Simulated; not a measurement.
# Stack of Sc2CS2 MXene under Zr2N(OH)2 MXene, unshifted in a perpendicular field

What dipole does a perpendicular field induce in the stack of Sc2CS2 MXene under Zr2N(OH)2 MXene, unshifted? A positive field points along +c.

Calculated with an electronic-structure code; plane-wave DFT, PBE-D4, built-in PAW.

## 1. The starting structure

The cell holds 12 atoms: 2 S, 2 Sc, 1 C, 2 H, 2 O, 2 Zr and 1 N. Cell: a = 3.222 Å, b = 3.222 Å, c = 62.551 Å, α = 90.0°, β = 90.0°, γ = 120.0°. Regions: layer 1: Sc2CS2 MXene, 5 atoms (2 S, 2 Sc and 1 C); layer 2: Zr2N(OH)2 MXene, 7 atoms (2 H, 2 O, 2 Zr and 1 N). Vacuum lies along c.

## 2. Relaxation

The starting cell is a guess, so the in-plane lattice and the atoms are relaxed first, with the slab cut off from its images along the normal.

The input, input.yaml:

```yaml
crystal:
  lattice:
    - [3.22179, 0.0, 0.0]
    - [-1.610895, 2.7901519857, 0.0]
    - [0.0, 0.0, 62.5510007172]
  atoms:
    - { symbol: S, position: [0.3333333333, 0.6666666667, 0.3740947344] }
    - { symbol: Sc, position: [0.6666666667, 0.3333333333, 0.4026358257] }
    - { symbol: C, position: [0.0, 0.0, 0.4229860231] }
    - { symbol: Sc, position: [0.3333333333, 0.6666666667, 0.4433362206] }
    - { symbol: S, position: [0.6666666667, 0.3333333333, 0.4718773119] }
    - { symbol: H, position: [0.3333333333, 0.6666666667, 0.5142427412] }
    - { symbol: O, position: [0.3333333333, 0.6666666667, 0.5299099566] }
    - { symbol: Zr, position: [0.6666666667, 0.3333333333, 0.5497779288], spin: 1.0 }
    - { symbol: "N", position: [0.0, 0.0, 0.5700740034] }
    - { symbol: Zr, position: [0.3333333333, 0.6666666667, 0.590370078], spin: 1.0 }
    - { symbol: O, position: [0.6666666667, 0.3333333333, 0.6102380502] }
    - { symbol: H, position: [0.6666666667, 0.3333333333, 0.6259052656] }
  periodic: [true, true, false]
magnetization:
  spin_polarized: true
kpoints:
  mp_grid: { grid: [12, 12, 1] }
hamiltonian:
  xc: pbe
  dispersion: d4
scf:
  occupations: { method: fermi_dirac, width: 0.05 }
  convergence: { dr2_threshold: 1.0e-09 }
relax:
  f_tol: 0.004
  max_steps: 90
  cell: {}
output:
  write_potential: true
  write_density: true
  volumetric_format: npy
```

On the command line:

```bash
$ dft run input.yaml --threads 4 --pin off --max-ram 12288MiB --backend cpu --events-out ev --progress --plain --runs-dir out
```

Numbers of over 12 decimals in the logs are rounded to 6 here.

The log of the run:

```text
Warning: relax.cell: scf.convergence.dr2_threshold = 1e-9 eV is looser than the 1.8096434871e-10 eV advised for a relaxation that steers and ends on the stress (1e-10 eV for each atom of the cell: 12, times the square of relax.cell.stress_2d_tol = 0.05 N/m over 25.8 Å (the atoms' height at the walk's start and 5 Å past either face), 1.942e-2 GPa, over a crystal's default 0.05). What an SCF threshold leaves in a stress goes as its square root, and in the free energy as the threshold itself, and one threshold admits the most on a small cell: [figures from the program's tests cut] Set scf.convergence.dr2_threshold to 1.8096434871e-10 eV or tighter. [rest of the remark cut]
Engine: dft, aarch64-unknown-linux-gnu
Pseudopotentials: kind: paw
Pseudopotential: S, paw, valence charge 6, recommended cutoff 420 eV (normal), S.paw
Pseudopotential: Sc, paw, valence charge 11, recommended cutoff 420 eV (normal), Sc.paw
Pseudopotential: C, paw, valence charge 4, recommended cutoff 420 eV (normal), C.paw
Pseudopotential: H, paw, valence charge 1, recommended cutoff 420 eV (normal), H.paw
Pseudopotential: O, paw, valence charge 6, recommended cutoff 420 eV (normal), O.paw
Pseudopotential: Zr, paw, valence charge 12, recommended cutoff 420 eV (normal), Zr.paw
Pseudopotential: N, paw, valence charge 5, recommended cutoff 420 eV (normal), N.paw
Functional definition: PBE
  parameter kappa = 0.804
  parameter beta = 0.066725
  exchange = pbe_x(kappa = kappa, mu = beta*pi^2/3)
  correlation = pbe_c(beta = beta)
Crystal: 12 atoms, lattice volume = 562.289 Å³
Basis set: ecut = 420 eV, 11225 PW (Γ), exchange–correlation on 48×48×864 points (8 copies of the dense FFT grid, shifted against one another)
Bands: 54, of which v1, the nominal top of the filled ones, is band 41 counted from 1 (40 counted from 0)
Symmetry: 6 space group operations
Space group: P3m1 (ITA 156), of the structure as read, at distance tolerance 8.3e-5 Å
Magnetic group: BNS 156.49 (UNI 1279), of the structure as read, at distance tolerance 8.3e-5 Å
k-points: 19 of 144 (time reversal used)
Non-local potential: S, projectors of the file, l = 0: 2, l = 1: 2, l = 2: 2
Non-local potential: Sc, projectors of the file, l = 0: 3, l = 1: 2, l = 2: 3, l = 3: 1
Non-local potential: C, projectors of the file, l = 0: 2, l = 1: 2, l = 2: 1
Non-local potential: H, projectors of the file, l = 0: 2, l = 1: 1
Non-local potential: O, projectors of the file, l = 0: 2, l = 1: 2, l = 2: 1
Non-local potential: Zr, projectors of the file, l = 0: 3, l = 1: 2, l = 2: 2, l = 3: 2
Non-local potential: N, projectors of the file, l = 0: 2, l = 1: 2, l = 2: 1
PAW form: soft (Blöchl's): semilocal exchange-correlation on the pseudo side does not see the compensation charge
PAW one-centre angular grid: S, 110 points (default); XC on 64 Gauss nodes
PAW one-centre angular grid: Sc, 590 points (default); XC on 64 Gauss nodes
PAW one-centre angular grid: C, 110 points (default); XC on 64 Gauss nodes
PAW one-centre angular grid: H, 110 points (default); XC on 64 Gauss nodes
PAW one-centre angular grid: O, 110 points (default); XC on 64 Gauss nodes
PAW one-centre angular grid: Zr, 590 points (default); XC on 64 Gauss nodes
PAW one-centre angular grid: N, 110 points (default); XC on 64 Gauss nodes
Starting moments: Σ|m| = 2 μB on 2 of 12 sites
Initial wavefunctions: pseudopotential atomic-orbital guess
Functional: x = pbe(κ = 0.804, μ = 0.219515), c = pbe(β = 0.066725)
SCF iter   1: F=—  HF=-16269.254133 eV  |F-HF|=—  |Δ(HF+E_count)|=         —  Δρ=3.41e-2 (↑3.41e-2 ↓3.27e-2)  dr2=1.44e2  dr2_m=2.00e-1  M=0.401 μB ∫|m|=0.559 μB  β_m=0.30  ethr=3.10e-3  ⟨swp⟩=10.8  Hψ=13476  notcnv=0  defer=22
Mixer restart at iter 1: flushing history
preconditioner: auto → LDOS  [metal: Δε(μ)=0.045 eV  Ē_g=9.539 eV  σ=0.050 eV  W_gap=0.21  n_scr=38 (ndim 8)  ℏωp=10.5 eV  f_vac=0.698  D(μ)=4.28/eV (n_scr^D=22)]
spin=Collinear: LDOS preconditioning applied to the charge; magnetization (m = ρ↑ − ρ↓) channel mixes plain (no charge-response kernel on spin).
SCF iter   2: F=—  HF=-16259.077230 eV  |F-HF|=—  |Δ(HF+E_count)|=    1.02e1  Δρ=1.37e-2 (↑1.37e-2 ↓1.13e-2)  dr2=6.23e1  dr2_m=9.19e-2  M=0.425 μB ∫|m|=0.564 μB  β_m=0.37  ethr=3.10e-3  ⟨swp⟩=6.6  Hψ=5456  notcnv=0  defer=218
SCF iter   3: F=—  HF=-16258.309952 eV  |F-HF|=—  |Δ(HF+E_count)|=   7.67e-1  Δρ=9.21e-3 (↑9.21e-3 ↓8.13e-3)  dr2=4.81e1  dr2_m=2.44e-2  M=0.350 μB ∫|m|=0.458 μB  β_m=0.44  ethr=3.10e-3  ⟨swp⟩=15.0  Hψ=10860  notcnv=0  defer=239
SCF iter   4: F=—  HF=-16257.713633 eV  |F-HF|=—  |Δ(HF+E_count)|=   5.96e-1  Δρ=5.44e-3 (↑5.44e-3 ↓4.50e-3)  dr2=3.61e0  dr2_m=1.57e-2  M=0.237 μB ∫|m|=0.360 μB  β_m=0.61  ethr=3.10e-3  ⟨swp⟩=6.4  Hψ=4275  notcnv=0  defer=212
SCF iter   5: F=—  HF=-16259.169665 eV  |F-HF|=—  |Δ(HF+E_count)|=    1.46e0  Δρ=6.17e-3 (↑6.17e-3 ↓5.71e-3)  dr2=3.03e2  dr2_m=4.25e-3  M=0.147 μB ∫|m|=0.232 μB  β_m=0.32  ethr=3.10e-3  ⟨swp⟩=11.4  Hψ=7648  notcnv=0  defer=229  recentre
SCF iter   6: F=—  HF=-16257.622204 eV  |F-HF|=—  |Δ(HF+E_count)|=    1.55e0  Δρ=1.90e-3 (↑1.90e-3 ↓1.43e-3)  dr2=7.76e-1  dr2_m=3.47e-3  M=0.163 μB ∫|m|=0.234 μB  β_m=0.42  ethr=3.10e-3  ⟨swp⟩=7.2  Hψ=4148  notcnv=0  defer=197
SCF iter   7: F=—  HF=-16257.631626 eV  |F-HF|=—  |Δ(HF+E_count)|=         —  Δρ=8.40e-4 (↑8.40e-4 ↓8.12e-4)  dr2=3.42e-1  dr2_m=1.80e-3  M=0.042 μB ∫|m|=0.095 μB  β_m=0.42  ethr=9.58e-4  ⟨swp⟩=5.8  Hψ=3488  notcnv=0  defer=197
SCF iter   8: F=—  HF=-16257.632377 eV  |F-HF|=—  |Δ(HF+E_count)|=   7.52e-4  Δρ=5.43e-4 (↑5.10e-4 ↓5.43e-4)  dr2=1.81e-1  dr2_m=7.22e-4  M=0.029 μB ∫|m|=0.069 μB  β_m=0.65  ethr=4.22e-4  ⟨swp⟩=4.8  Hψ=3043  notcnv=0  defer=194
SCF iter   9: F=—  HF=-16257.630030 eV  |F-HF|=—  |Δ(HF+E_count)|=   2.35e-3  Δρ=2.82e-4 (↑2.79e-4 ↓2.82e-4)  dr2=5.60e-2  dr2_m=4.30e-6  M=0.008 μB ∫|m|=0.036 μB  β_m=0.80  ethr=2.23e-4  ⟨swp⟩=4.4  Hψ=2853  notcnv=0  defer=207
SCF iter  10: F=—  HF=-16257.631192 eV  |F-HF|=—  |Δ(HF+E_count)|=   1.16e-3  Δρ=2.08e-4 (↑1.98e-4 ↓2.08e-4)  dr2=2.56e-2  dr2_m=3.43e-6  M=0.004 μB ∫|m|=0.025 μB  β_m=0.72  ethr=6.92e-5  ⟨swp⟩=3.9  Hψ=2918  notcnv=0  defer=181
SCF iter  11: F=—  HF=-16257.632362 eV  |F-HF|=—  |Δ(HF+E_count)|=   1.17e-3  Δρ=9.13e-5 (↑9.13e-5 ↓8.43e-5)  dr2=5.61e-2  dr2_m=2.33e-6  M=0.004 μB ∫|m|=0.020 μB  β_m=0.50  ethr=3.16e-5  ⟨swp⟩=2.9  Hψ=2413  notcnv=0  defer=178
[...]
iter 11 met the thresholds in force, and the SCF goes on: an eigenvalue changes by 1.40 meV, over its tolerance of 0.05 meV (output.eigenvalues, Limitations)
SCF iter  11: F=-16258.358179 eV  HF=-16258.358179 eV  |F-HF|=1.22e-8  |Δ(HF+E_count)|=   1.12e-8  Δρ=1.06e-8 (↑1.06e-8 ↓1.06e-8)  dr2=1.32e-11  dr2_m=1.77e-17  M=0.000 μB ∫|m|=0.000 μB  β_m=0.85  ethr=1.23e-12  ⟨swp⟩=12.3  Hψ=10693  notcnv=0
iter 12 met the thresholds in force, and the SCF goes on: an eigenvalue changes by 0.10 meV, over its tolerance of 0.05 meV (output.eigenvalues, Limitations)
SCF iter  12: F=-16258.358179 eV  HF=-16258.358179 eV  |F-HF|=1.23e-9  |Δ(HF+E_count)|=   1.11e-8  Δρ=9.00e-9 (↑9.00e-9 ↓8.99e-9)  dr2=8.94e-11  dr2_m=4.27e-18  M=0.000 μB ∫|m|=0.000 μB  β_m=1.00  ethr=1.00e-12  ⟨swp⟩=9.4  Hψ=10124  notcnv=0
Mixer restart at iter 12: flushing history
SCF iter  13: F=-16258.358179 eV  HF=-16258.358179 eV  |F-HF|=3.92e-7  |Δ(HF+E_count)|=   4.47e-9  Δρ=3.50e-7 (↑3.50e-7 ↓3.50e-7)  dr2=3.95e-7  dr2_m=6.38e-19  M=0.000 μB ∫|m|=0.000 μB  β_m=1.00  ethr=1.00e-12  ⟨swp⟩=2.0  Hψ=2681  notcnv=0  κ⁻¹=1.0e0(r=1)
SCF iter  14: F=-16258.358179 eV  HF=-16258.358179 eV  |F-HF|=2.91e-10  |Δ(HF+E_count)|=   2.76e-9  Δρ=3.09e-8 (↑3.09e-8 ↓3.09e-8)  dr2=3.89e-10  dr2_m=9.35e-19  M=0.000 μB ∫|m|=0.000 μB  β_m=1.00  ethr=1.00e-12  ⟨swp⟩=2.1  Hψ=2550  notcnv=0  κ⁻¹=2.7e-4(r=2)
SCF iter  15: F=-16258.358179 eV  HF=-16258.358179 eV  |F-HF|=4.11e-10  |Δ(HF+E_count)|=  4.38e-10  Δρ=1.56e-8 (↑1.56e-8 ↓1.56e-8)  dr2=4.47e-11  dr2_m=3.99e-19  M=0.000 μB ∫|m|=0.000 μB  ethr=1.00e-12  ⟨swp⟩=8.3  Hψ=11117  notcnv=0
the starting moments were not kept: the SCF closed with an absolute magnetisation of 2.5e-9 μB, where they sum to 2 μB in size (2 sites). That is at most 0.1 of that sum. Measured as dr2_m measures the in/out step, that magnetisation stands 7.2e-19 eV from none, at or under the dr2_threshold of 1.0e-9 eV: it is no larger than a step whose dr2_m would equal this threshold.
SCF 18 converged in 15 iterations: F = -16258.358179 eV  dr2 = 4.47e-11
relax step  18: F+E_penalty+E_count = -16258.35817930 eV  Δ(F+E_penalty+E_count) = -1.243e-3 eV  max|allowed force component| = 1.017e-3 eV/Å  Δτ_max = 0.0000 Å  P = +0.012 N/m  Ω = 604.136 Å³  fix = [c, alpha, beta]  reactions: c +0.000 N/m  stress off target by 1.15e-2 N/m on what of the cell is left free  SCF on the basis re-selected at this cell (its energy is not comparable with the rows above)  (15 SCF iters)
basis re-selected at this cell: Δ(F+E_penalty+E_count) = -1.243e-3 eV, ΔP = +0.009 N/m vs the last step (what re-selecting the basis moved, of the pressure what is left beyond the Pulay correction that the steps carried, after the strain that the cell walked since its last selection, with what the two solves' SCF thresholds leave and, on support functions, any second-order correction that the steps lacked; it is no m [...]
WARN: The output density's exchange-correlation potential varies sharply where the density is thin. Do not read a vacuum level from v_tot or v_xc, or from such a field of the output density. On a cell that repeats whose density bears no net charge and no dipole along the vacuum's axis use v_es (v_loc + v_h of the components); under efield.dipole_correction with no amplitude use v_es + v_field, which holds any externa [...]
SCF converged after 15 iterations
an eigenvalue changed by more than its tolerance at an iteration that met the thresholds in force, so the SCF went on 2 times, its first undamped step at iteration 12: the last check found none over its tolerance
Magnetization: 0.0000 μB (40.5000 up, 40.5000 down)
Absolute magnetization: 0.0000 μB (∫|ρ↑−ρ↓|, with the PAW one-centre terms)
Spin contamination: 0.0000 ħ² per cell (⟨S²⟩ above its minimum at these occupations)
Per-site moments (μB) at R_I (Å): [(-1.9081223205361553e-10, 1.041458), (-2.1098355147052053e-11, 0.970996), (9.589041697723157e-10, 0.961578), (-1.3798778453786467e-11, 0.961578), (9.206887753428478e-11, 0.990972), (-9.258897350769745e-12, 0.414833), (1.5410452327232e-11, 0.414833), (-6.370664608860122e-11, 0.920521), (4.445950157361393e-11, 0.931874), (-1.116333531363917e-10, 0.931874), (1.2056086969074508e-11, 0.401728), (1.6255674273259039e-12, 0.401728)]
Free energy (F): -16258.358179 eV
Harris-Foulkes:  -16258.358179 eV  (|F-HF|=4.11e-10)
Internal energy: -16258.314167 eV  (E = F + TS)
E sigma→0 (E₀):  -16258.336173 eV
Entropy (-TS):   -0.044012 eV (-3.668 meV/atom)
Fermi energy:    -4.570093 eV
--- Per-component energies (eV) ---
  E_band       = -1736.748780
  E_kinetic    = 2009.464911
  E_local      = -661235.784250  (includes V_loc(G=0)·N_el)
  E_nonlocal   = 547.549432
  E_hartree    = 329305.123196
  E_xc         = -1005.728331
  E_vxc        = -1170.426354  (∫ρ·V_xc dr)
  E_paw        = -9561.200004  (= ΣΔE_a)
  E_vpaw       = -497.804827  (= ΣTr[D̂ρ^β])
  E_aug_tail   = 0.002758  (compensation charges beyond the density's cutoff)
  E_ewald      = 323684.808705
  E_disp       = -2.550586  (pairwise vdW)
  E_smearing   = -0.044012  (= −TS)
  E_closure    = -0.000000  (closes the sum)
  Σ components = -16258.358179   (vs F -16258.358179, Δ=0.00e0)
--- Forces (eV/Å), atoms counted from 1 ---
  atom   1  S      0.00000000    -0.00000000    -0.00005164
  atom   2  Sc     0.00000000     0.00000000    -0.00008014
  atom   3  C      0.00000000    -0.00000000     0.00023459
  atom   4  Sc     0.00000000    -0.00000000     0.00007070
  atom   5  S      0.00000000     0.00000000    -0.00024641
  atom   6  H      0.00000000    -0.00000000     0.00049913
  atom   7  O      0.00000000    -0.00000000    -0.00101649
  atom   8  Zr     0.00000000    -0.00000000     0.00001327
  atom   9  N      0.00000000     0.00000000     0.00025943
  atom  10  Zr    -0.00000000    -0.00000000    -0.00002295
  atom  11  O      0.00000000     0.00000000     0.00037589
  atom  12  H      0.00000000     0.00000000    -0.00003439
  max |Σ_I F_I| component: 9.88e-7 eV/Å
--- 2D stress c σ (N/m, compression-positive) ---
        0.011533       0.000000      -0.000000
       -0.000000       0.011533       0.000000
       -0.000000       0.000000       0.000000
  P = ½ c Tr σ = 0.0115 N/m
--- Band table (eV; the first three rows and the last of 38) ---
  k-point 0 ↑: bands = [... 37 lower, -4.7890, -4.6312, -4.3969, -4.3969, -4.1876, -3.2022, -3.1662, -3.1662, ... 9 higher]
  k-point 1 ↑: bands = [... 37 lower, -4.6959, -4.6541, -4.4456, -4.3778, -4.1305, -3.7173, -3.3782, -2.9545, ... 9 higher]
  k-point 2 ↑: bands = [... 37 lower, -4.8118, -4.6040, -4.4326, -4.3303, -4.2706, -3.9913, -3.7675, -2.6485, ... 9 higher]
  k-point 18 ↓: bands = [... 37 lower, -5.9200, -5.6373, -5.2333, -4.4119, -4.1600, -4.0485, -1.8544, -1.7223, ... 9 higher]
  the weakly bound empty levels are not read free of the cell's end (no_gap_told)
--- Relaxed structure (16 steps of the walk, 16 accepted, 2 SCFs on fresh bases) ---
  F+E_penalty+E_count = -16258.35817930 eV   max|allowed force component| = 1.017e-3 eV/Å   (the final SCF, on the basis selected at the relaxed cell)
  cell:  # Å, volume = 604.1363 Å³
    - [3.339527, 8.71432307234137e-18, 0]
    - [-1.669764, 2.892116, 0]
    - [0, 0, 62.5510007172]
  atoms:
    - { symbol: S, position: [0.333333, 0.666667, 0.388958] }
    - { symbol: Sc, position: [0.666667, 0.333333, 0.415016] }
    - { symbol: C, position: [1.9570143060181936e-17, 0, 0.436605] }
    - { symbol: Sc, position: [0.333333, 0.666667, 0.457550] }
    - { symbol: S, position: [0.666667, 0.333333, 0.483722] }
    - { symbol: H, position: [0.333333, 0.666667, 0.506633] }
    - { symbol: O, position: [0.333333, 0.666667, 0.522711] }
    - { symbol: Zr, position: [0.666667, 0.333333, 0.540673] }
    - { symbol: N, position: [-1.465748193412352e-17, 0, 0.559874] }
    - { symbol: Zr, position: [0.333333, 0.666667, 0.578695] }
    - { symbol: O, position: [0.666667, 0.333333, 0.599720] }
    - { symbol: H, position: [0.666667, 0.333333, 0.615290] }
```

Elapsed: 16 min, on 4 threads of Arm Neoverse V1, shared host; peak memory 1.8 GiB; 62 min of CPU time.

Relaxation path:

| step | energy less that of the first step (eV) | largest force component (eV/Å) | volume (Å³) |
| --- | --- | --- | --- |
| 1 | 0.0000 | 2.2095 | 562.29 |
| 2 | -0.2688 | 1.4830 | 575.18 |
| 3 | -0.4387 | 0.5033 | 580.17 |
| 4 | -0.5705 | 0.4272 | 581.38 |
| 5 | -0.6568 | 0.2161 | 589.08 |
| 6 | -0.7001 | 0.2670 | 592.29 |
| 7 | -0.7042 | 0.3513 | 600.91 |
| 8 | -0.7097 | 0.0874 | 599.87 |
| 9 | -0.7099 | 0.0402 | 600.65 |
| 10 | -0.7097 | 0.0221 | 601.35 |
| 11 | -0.7097 | 0.0094 | 601.50 |
| 12 | -0.7097 | 0.0008 | 601.43 |
| 13* | -0.7384 | 0.0057 | 601.43 |
| 14 | -0.7378 | 0.0247 | 604.13 |
| 15 | -0.7377 | 0.0137 | 604.21 |
| 16 | -0.7378 | 0.0062 | 604.14 |
| 17 | -0.7378 | 0.0008 | 604.14 |
| 18* | -0.7390 | 0.0010 | 604.14 |

Relaxation steps marked * repeat the geometry before them on a plane-wave basis chosen anew for their cell, so energy and pressure can jump there.

The run keeps the 6 symmetry operations that it works with, so distortions that break them were not tested.

| cell as run | before | after | change |
| --- | --- | --- | --- |
| a (Å) | 3.222 | 3.340 | +3.7 % |
| b (Å) | 3.222 | 3.340 | +3.7 % |

The atoms that moved most (Å, along periodic axes as changes of fractional coordinates times the final cell, across vacuum about the mean position):

| atom | dx | dy | dz | length |
| --- | --- | --- | --- | --- |
| S1 | 0.000 | 0.000 | 0.930 | 0.930 |
| Sc4 | 0.000 | 0.000 | 0.889 | 0.889 |
| C3 | 0.000 | 0.000 | 0.852 | 0.852 |
| Sc2 | 0.000 | 0.000 | 0.774 | 0.774 |
| S5 | 0.000 | 0.000 | 0.741 | 0.741 |
| Zr10 | 0.000 | 0.000 | -0.730 | 0.730 |
| H12 | 0.000 | 0.000 | -0.664 | 0.664 |
| O11 | 0.000 | 0.000 | -0.658 | 0.658 |

This step gave:

| Item | Value |
| --- | --- |
| energy at zero smearing | -16258.3362 eV |

The lattice constant a goes from 3.222 to 3.340 Å.

(Part 1 of 4 ends here.)

[Logs are printed without paths, hosts, clocks, repeated set-up lines and the standing remarks that a program may print on its own settings, such as how far it seeks lower states.]

[Hosts, paths, dates, database ids (printed as entryN), source tags and the programs' standing remarks are cut or masked in the printed files.]

[Maps of the electrostatic potential energy from the program leave out the sawtooth potential of an applied field or a dipole correction, so their vacuum need not be flat; planar profiles and work functions include it.]
